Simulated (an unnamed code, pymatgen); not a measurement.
# Indexing a powder pattern

Radiation: Cu Kα1 X-rays, λ = 1.54056 Å. One phase. It contains As, N and C. Its calculated density is 2.82 g/cm³.

Calculated pattern (pymatgen): kinematic powder X-ray diffraction, neutral independent atoms without anomalous dispersion, Lorentz-polarisation factor of an unpolarised beam without monochromator, no thermal factor. Listed are lines of intensity 0.1 or more between 5° and 80°.

```
2θ (°)   d (Å)      I
10.838  8.1564   40.6
21.775  4.0782  100.0
32.917  2.7188    4.3
33.726  2.6554   45.4
35.524  2.5249   67.5
40.504  2.2253   54.3
44.390  2.0391   12.7
47.843  1.8997   28.9
56.354  1.6313    1.3
56.886  1.6173   19.5
60.323  1.5331   13.9
61.492  1.5067    6.2
64.927  1.4350   21.8
67.309  1.3899   10.4
69.032  1.3594    3.0
70.453  1.3354    4.4
70.924  1.3277    4.9
72.002  1.3104    8.6
75.199  1.2625    8.3
77.894  1.2254   12.6
79.073  1.2100    7.3
```

Find the lattice, the cell and the symmetry.

A cell with hexagonal axes accounts for every line: 1/d² = 4(h² + hk + k²)/(3a²) + l²/c². Least squares over the listed lines gives 4/(3a²) = 0.141822 and 1/c² = 0.015032 Å⁻².

| 2θ (°) | 1/d² obs | hkl | 1/d² calc |
| --- | --- | --- | --- |
| 10.838 | 0.01503 | 001 | 0.01503 |
| 21.775 | 0.06013 | 002 | 0.06013 |
| 32.917 | 0.13529 | 003 | 0.13529 |
| 33.726 | 0.14182 | 100 | 0.14182 |
| 35.524 | 0.15685 | 101 | 0.15685 |
| 40.504 | 0.20194 | 102 | 0.20195 |
| 44.390 | 0.24051 | 004 | 0.24051 |
| 47.843 | 0.27711 | 103 | 0.27711 |
| 56.354 | 0.37579 | 005 | 0.37579 |
| 56.886 | 0.38233 | 104 | 0.38233 |
| 60.323 | 0.42547 | 110 | 0.42546 |
| 61.492 | 0.44049 | 111 | 0.44050 |
| 64.927 | 0.48559 | 112 | 0.48559 |
| 67.309 | 0.51762 | 105 | 0.51761 |
| 69.032 | 0.54114 | 006 | 0.54114 |
| 70.453 | 0.56075 | 113 | 0.56075 |
| 70.924 | 0.56729 | 200 | 0.56729 |
| 72.002 | 0.58232 | 201 | 0.58232 |
| 75.199 | 0.62742 | 202 | 0.62741 |
| 77.894 | 0.66597 | 114 | 0.66597 |
| 79.073 | 0.68296 | 106 | 0.68296 |

Cell: a = 3.0662 Å, c = 8.1563 Å; volume 66.4 Å³.

In the true structure no condition holds for general hkl: the lattice is primitive. The space group sets no further condition on zones or rows. Absences alone leave P3, P-3, P312, P321, P3m1, P31m, P-31m, P-3m1, P6, P-6, P6/m, P622, P6mm, P-6m2, P-62m and P6/mmm; intensities must choose among them.

The cell's mass is ρV/1.6605 = 113 u, which 1 × AsC2N (112.95 u each) matches.

Structure used (AsC₂N, P6/mmm (no. 191)):

| site | atom | x | y | z |
| --- | --- | --- | --- | --- |
| 1b | As | 0 | 0 | 1/2 |
| 1a | N | 0 | 0 | 0 |
| 2c | C | 2/3 | 1/3 | 0 |

The structure is made up (other elements in a known structure type) and was relaxed with DFT (PBE) in that symmetry; it need not be stable.

Run times and hardware (AsC2N), all on 4 threads of Arm Neoverse V2, shared host:

| program | run | level | atoms | k-mesh | cutoff | wall time |
| --- | --- | --- | --- | --- | --- | --- |
| pymatgen | X-ray powder pattern | – | – | – | – | 1.8 s |
| unnamed code | cell relaxation | PBE | 4 | 10×10×4 | 420 eV | 9.3 s |

[Logs are printed without paths, hosts, clocks, repeated set-up lines and the standing remarks that a program may print on its own settings, such as how far it seeks lower states.]

[A formula made up here can match a known compound.]
